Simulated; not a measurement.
Records of electronic-structure calculations.

## Bi2Se3 quintuple layer monolayer in a perpendicular field

The cell holds 5 atoms: 3 Se and 2 Bi. Its edges and angles: a = 4.125 Å, b = 4.125 Å, c = 25.034 Å, α = 90.0°, β = 90.0°, γ = 120.0°. Vacuum lies along c.

```
method                                     : plane-wave DFT, PBE-D3(BJ), built-in PAW (set soft_1); PAW set soft_1 (and 10 further levels or steps)
program                                    : unnamed code
settings of one run                        : cutoff 420 eV, 12×12×1 k-mesh, smearing width 0.02585 eV, 1 layers, stack Bi2Se3 quintuple layer monolayer, PAW set soft 1
cost                                       : 17 runs, 6.9 min in all on 4 threads of Arm Neoverse V1, shared host (the runs of this entry)
notes                                      : The program’s warnings: xc potential rough in thin density. Across the functionals the thickness runs from 8.85 to 8.96 Å; those runs use a coarser k-mesh, so they are to be compared with each other. Semilocal functionals give gaps that are too small, and excitons are not included. Spin-orbit coupling is left out, which matters for the bands of elements this heavy.
gap without field                          : 0.945 eV
ionisation energy, upper face              : 5.95 eV
electron affinity, upper face              : 5.00 eV
equivalent conductor thickness, atoms held : 8.94 Å
equivalent conductor thickness, LDA        : 8.96 Å
equivalent conductor thickness, PBE        : 8.94 Å
equivalent conductor thickness, r2SCAN     : 8.85 Å
equivalent conductor thickness, HSE06      : 8.86 Å
```

The induced dipole equals that of a perfect conductor 8.94 Å thick, while the outer atoms lie 7.03 Å apart; an out-of-plane ε follows only once a thickness t is chosen, by 1 − 1/ε = 8.94 Å / t. The gap stays within 0.01 eV of 0.95 eV over the fields run, up to 0.35 V/Å in size.

[Logs are printed without paths, hosts, clocks, repeated set-up lines and the standing remarks that a program may print on its own settings, such as how far it seeks lower states.]

[Hosts, paths, dates, database ids (printed as entryN), source tags and the programs' standing remarks are cut or masked in the printed files.]

[Maps of the electrostatic potential energy from the program leave out the sawtooth potential of an applied field or a dipole correction, so their vacuum need not be flat; planar profiles and work functions include it.]
